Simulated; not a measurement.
# From HSE06 to G0W0: TeWS (2H monolayer (Janus)), part 2 of 2

Aim: the quasiparticle gap of TeWS (2H monolayer (Janus)), starting from HSE06.

HSE06, then G0W0 on it, plane waves, PAW. Known limits of the many-body steps: not at the basis limit; coarse mesh for a sheet; no spin-orbit coupling.

So far. Step 2 (HSE06 levels on the mesh and at the corners of the zone): The gap is indirect, with the least direct gap 0.32 eV higher.

In doubt: masses and optical values from hybrid runs of this build are listed as unsure, which bears on the screening that GW takes from such a start.

### Step 3. G0W0 on the 6×6×1 mesh

G0W0 replaces the xc potential by the self-energy, built once from these orbitals. Only a window of levels is corrected, while the sums run over the empty bands that the input names. This step takes PAW set soft_1 files.

This step: G0W0 on HSE06, plane waves, PAW; PAW set soft_1.

input.yaml reads:

```yaml
crystal:
  lattice:
    - [3.3167093228, 0.0, 0.0]
    - [-1.6583546614, 2.8723545305, 0.0]
    - [0.0, 0.0, 30.0]
  atoms:
    - { symbol: W, position: [0.3333333333, 0.6666666667, 0.5071411286] }
    - { symbol: S, position: [0.6666666667, 0.3333333333, 0.5563709437] }
    - { symbol: Te, position: [0.6666666667, 0.3333333333, 0.4436290563] }
  periodic: [true, true, false]
kpoints:
  mp_grid: { grid: [6, 6, 1] }
hamiltonian:
  xc: hse06
  pseudopotentials: { kind: paw, paw: { folder: soft_1 } }
scf:
  occupations: { method: fixed }
gw:
  n_empty_bands: 257
  ecut_chi: 54.0
  qp_bands: [v2, c2]
  qp_kpoints: band_edges
  screening: { model: contour_deformation }
```

Run with:

```
dft run input.yaml --threads 4 --pin off --max-ram 17510MiB --backend cpu --events-out ev --progress --plain --runs-dir out
```

Numbers of over 12 decimals in the logs are rounded to 6 here.

The log of the run:

```text
[...]
Crystal: 3 atoms, lattice volume = 285.803 Å³
Basis set: ecut = 420 eV, 5657 PW (Γ)
Bands: 22, of which v1, the nominal top of the filled ones, is band 18 counted from 1 (17 counted from 0)
Symmetry: 6 space group operations
[...]
k-points: 7 of 36 (time reversal used)
[...]
SCF iter   9: F=-18269.119060 eV  HF=-18269.119097 eV  |F-HF|=3.76e-5  |Δ(HF+E_count)|=   6.98e-5  Δρ=1.90e-4  dr2=1.93e-4  ethr=2.57e-6  ⟨swp⟩=2.3  Hψ=346  notcnv=0
SCF 1 stopped early in 9 iterations: F = -18269.119060 eV  dr2 = 1.93e-4
[...]
Frozen-core exchange: fock
SCF iter   1: F=—  HF=-18274.997814 eV  |F-HF|=—  |Δ(HF+E_count)|=         —  Δρ=3.15e-3  dr2=5.33e-2  ethr=5.36e-6  ⟨swp⟩=8.6  Hψ=763  notcnv=0
[...]
SCF iter   8: F=-18274.992355 eV  HF=-18274.992356 eV  |F-HF|=5.59e-7  |Δ(HF+E_count)|=   7.43e-6  Δρ=1.23e-5  dr2=3.99e-6  ethr=1.54e-7  ⟨swp⟩=4.0  Hψ=396  notcnv=0  defer=1
SCF 2 stopped early in 8 iterations: F = -18274.992355 eV  dr2 = 3.99e-6
[...]
hybrid outer 1: dexx = +7.829e-3 eV, tail = 3.34e-5 eV
[...]
Frozen-core exchange: fock
SCF iter   1: F=—  HF=-18274.992378 eV  |F-HF|=—  |Δ(HF+E_count)|=         —  Δρ=2.49e-5  dr2=8.85e-7  ethr=4.64e-7  ⟨swp⟩=3.4  Hψ=361  notcnv=0
[...]
SCF iter   3: F=-18274.992378 eV  HF=-18274.992378 eV  |F-HF|=2.96e-8  |Δ(HF+E_count)|=   2.82e-8  Δρ=3.33e-6  dr2=8.73e-8  ethr=4.52e-10  ⟨swp⟩=4.4  Hψ=473  notcnv=0  defer=1
SCF 3 converged in 3 iterations: F = -18274.992378 eV  dr2 = 8.73e-8
[...]
NSCF: frozen V_eff on 7 k-points
Exchange-term sweep: 0 of 7 (spin, k) points
Exchange-term sweep: 1 of 7 (spin, k) points
Exchange-term sweep: 2 of 7 (spin, k) points
Exchange-term sweep: 3 of 7 (spin, k) points
Exchange-term sweep: 4 of 7 (spin, k) points
Exchange-term sweep: 5 of 7 (spin, k) points
Exchange-term sweep: 6 of 7 (spin, k) points
Exchange-term sweep: 7 of 7 (spin, k) points
G₀W₀ screening: q 1/7
[... further progress lines ...]
[...]
Free energy (F): -18274.992378 eV
Frozen-core exchange: fock
[...]
Internal energy: -18274.992378 eV  (E = F + TS)
E sigma→0 (E₀):  -18274.992378 eV
Fermi energy:    -5.414283 eV
[...]
--- Band table (eV; the first three rows and the last of 7) ---
  k-point 0: bands = [... 14 lower, -8.5636, -6.4000, -6.4000, -5.4143, -1.9281, -1.9281]
  k-point 1: bands = [... 14 lower, -8.5173, -7.1959, -6.6982, -5.7535, -2.7287, -1.9861]
  k-point 2: bands = [... 14 lower, -8.8534, -7.9049, -6.6614, -6.4676, -3.2231, -2.5599]
  k-point 6: bands = [... 14 lower, -9.6110, -9.3917, -7.9684, -5.6769, -3.5045, -2.3159]
  the weakly bound empty levels are not read free of the cell's end (exact_exchange)
  guard bands above this table: 2 of the run's 22 bands. The solve was not asked for them (output.publish_guard_bands: true or output.eigenvalues: true publishes all)
--- G₀W₀: contour deformation, 6 samples at zero and on the imaginary axis and 2 off it, 36 q-points, 257 empty bands' worth ---
  eigenvalues of the whole cell's RPA ε∞ on this k-mesh (on a slab, of 1 + 4πα/V) = 1.1784, 3.6911, 3.6911; static W/v taken at q = 0 is 0.475953
  gw.qp_kpoints: band_edges: 7 of 7 stored k-points solved, in 1 pass; an edge of the gap read off the rows below is read off those points alone
    ik  band        ε_KS         Σx   Σc(E_QP)       V_xc       Z   E_QP_lin       E_QP  E_QP is
     0    17     -6.4000   -19.6617     1.1213   -18.8298  0.7584    -6.1120    -6.1105  root
     0    18     -5.4143   -17.7189     0.9172   -16.9329  0.7590    -5.2834    -5.2831  root
     0    19     -1.9281   -13.5812    -3.5673   -17.7176  0.7527    -1.3504    -1.3590  root
     0    20     -1.9281   -13.5812    -3.5673   -17.7176  0.7527    -1.3504    -1.3590  root
     1    17     -6.6982   -19.2557     1.2298   -18.2984  0.7562    -6.4272    -6.4257  root
     1    18     -5.7535   -18.3471     1.1394   -17.4015  0.7549    -5.5604    -5.5598  root
     1    19     -2.7287   -12.2200    -3.2227   -15.9552  0.7701    -2.2101    -2.2162  root
     1    20     -1.9861   -13.6859    -3.4689   -17.7052  0.7496    -1.4278    -1.4357  root
     2    17     -6.6614   -18.1251     1.4459   -16.8893  0.7455    -6.4523    -6.4513  root
     2    18     -6.4676   -18.3946     1.3301   -17.2832  0.7652    -6.2498    -6.2489  root
     2    19     -3.2231   -12.7983    -3.3381   -16.6396  0.7650    -2.7144    -2.7200  root
     2    20     -2.5599   -14.7174    -3.5494   -18.8302  0.7514    -1.9885    -1.9966  root
     3    17     -6.5492   -17.6255     1.4405   -16.3488  0.7531    -6.3860    -6.3854  root
     3    18     -6.2177   -17.6662     1.3834   -16.4642  0.7726    -6.0369    -6.0363  root
     3    19     -2.6521   -12.1379    -3.6070   -16.1817  0.7592    -2.2104    -2.2153  root
     3    20     -2.4679   -16.0983    -3.9148   -20.5802  0.7409    -1.8920    -1.9009  root
     4    17     -7.3480   -17.6812     1.5942   -16.2376  0.7581    -7.1980    -7.1975  root
     4    18     -5.9991   -18.7001     1.2198   -17.7072  0.7559    -5.7731    -5.7722  root
     4    19     -3.5260   -12.9022    -3.0761   -16.5147  0.7696    -2.9839    -2.9897  root
     4    20     -2.5178   -13.7857    -3.6410   -17.9477  0.7540    -1.9896    -1.9967  root
     5    17     -7.7610   -18.1379     2.1057   -16.1945  0.7492    -7.5994    -7.5987  root
     5    18     -5.9797   -17.9347     0.9510   -17.1640  0.7589    -5.8000    -5.7994  root
     5    19     -3.1366   -13.5127    -3.3065   -17.3380  0.7607    -2.6119    -2.6179  root
     5    20     -2.2459   -15.4005    -3.9646   -19.9019  0.7396    -1.6995    -1.7092  root
     6    17     -7.9684   -18.7519     2.2051   -16.7507  0.7417    -7.7654    -7.7645  root
     6    18     -5.6769   -17.7393     0.5449   -17.3462  0.7607    -5.5254    -5.5250  root
     6    19     -3.5045   -15.0772    -3.3023   -18.9770  0.7556    -2.8997    -2.9071  root
     6    20     -2.3159   -12.7007    -3.5195   -16.7169  0.7617    -1.8131    -1.8193  root
```

Elapsed: 3.4 min, on 4 threads of Arm Neoverse V2, shared host; peak memory 4 GiB.

Numbers from this step:

```
bands summed                                 : 275
plane waves in the screening matrix          : 209
q-points in the mesh                         : 36
G0W0 gap on the mesh                         : 2.293 eV
k of the valence top                         : 0, 0, 0
k of the conduction bottom                   : 0.1667, 0.1667, 0
starting gap on the mesh                     : 1.888 eV
Z at the valence top                         : 0.7590
Z at the conduction bottom                   : 0.7696
least direct G0W0 gap on the computed points : 2.618 eV
```

The gap on the mesh goes from 1.89 eV to 2.29 eV, a correction of +0.41 eV. Between the two edge states, bare exchange in place of the xc potential would open the gap by 4.40 eV, and correlation takes back 3.99 eV. The start differs from the 1.85 eV found before because this mesh misses an edge.

Limits: finite bands, cutoff and mesh; coarse mesh for a sheet; no spin-orbit coupling. v1 is the top filled band, c1 the lowest empty one. The levels before and after the correction (eV, zero at the valence-band top of each column):

|  | conduction bottom | valence top |
| --- | --- | --- |
| HSE06 | 1.89 | 0.00 |
| G0W0 | 2.29 | 0.00 |

|  | level | occupation | energy (eV) |
| --- | --- | --- | --- |
| HSE06 | Γ v2 | 2 | -0.986 |
| HSE06 | Γ v1 | 2 | 0.000 |
| HSE06 | Γ c1-c2 | 0 | 3.486 |
| HSE06 | (0.167 0.167 0) v2 | 2 | -1.934 |
| HSE06 | (0.167 0.167 0) v1 | 2 | -0.585 |
| HSE06 | (0.167 0.167 0) c1 | 0 | 1.888 |
| HSE06 | (0.167 0.167 0) c2 | 0 | 2.897 |
| G0W0 | Γ v2 | 2 | -0.827 |
| G0W0 | Γ v1 | 2 | 0.000 |
| G0W0 | Γ c1-c2 | 0 | 3.924 |
| G0W0 | (0.167 0.167 0) v2 | 2 | -1.914 |
| G0W0 | (0.167 0.167 0) v1 | 2 | -0.489 |
| G0W0 | (0.167 0.167 0) c1 | 0 | 2.293 |
| G0W0 | (0.167 0.167 0) c2 | 0 | 3.286 |

How the two edges are built up, in eV (the quasiparticle level is the starting level plus Σx plus Σc less Vxc):

| run | edge | start | Σx | Σc | Vxc | Z | QP |
| --- | --- | --- | --- | --- | --- | --- | --- |
| G0W0 | valence top | -5.41 | -17.72 | 0.92 | -16.93 | 0.76 | -5.28 |
| G0W0 | conduction bottom | -3.53 | -12.90 | -3.08 | -16.51 | 0.77 | -2.99 |

For a hybrid start, Vxc holds its share of exact exchange.

The mesh misses an edge: the HSE06 gap is 1.89 eV on it and 1.85 eV over the chosen points and its own mesh together. Taking the shift of +0.41 eV as rigid gives 2.26 eV for the zone.

### Step 4. Results

```
HSE06 gap                            : 1.85 eV, indirect
G0W0 gap on the mesh                 : 2.29 eV, from k = Γ to k = (0.167, 0.167, 0.000)
G0W0 gap over the zone (rigid shift) : 2.26 eV
GW settings                          : 6×6×1 mesh, 257 empty bands, screening to 54 eV, PAW set soft_1 files
known limits                         : not at the basis limit; coarse mesh for a sheet; no spin-orbit coupling
```

In words: G0W0 changes the gap by +0.41 eV, from 1.89 eV to 2.29 eV on the mesh: the valence edge shifts by +0.13 eV and the conduction edge by +0.54 eV on the run's own scale; in a sheet such absolute shifts are far from their band limit. Z is 0.76 and 0.77 at the edges, as usual for well-defined quasiparticles. The GW step took 3.4 min, about 4.0 times the 52 s of the HSE06 step. Bands and cutoff are finite, so the gap is not at the basis limit. The miss can reach some tenths of an eV and take either sign; the mesh is an error of its own. The mesh in the plane is coarse for a sheet; gap and any exciton binding can still move on denser ones. The many-body steps are scalar-relativistic: spin-orbit coupling is not in them.

[Paths, hosts, dates, memory and timing lines, banners, echoed tables and standing remarks are left out of the program output.]

[Logs are printed without paths, hosts, clocks, repeated set-up lines and the standing remarks that a program may print on its own settings, such as how far it seeks lower states.]

[Runs of the session that timed out or met a known fault of the program may be left out.]

[Cells called generated may have been cut or substituted from an entry of the Crystallography Open Database or the Materials Project.]

[Hosts, paths, dates, database ids (printed as entryN), source tags and the programs' standing remarks are cut or masked in the printed files.]
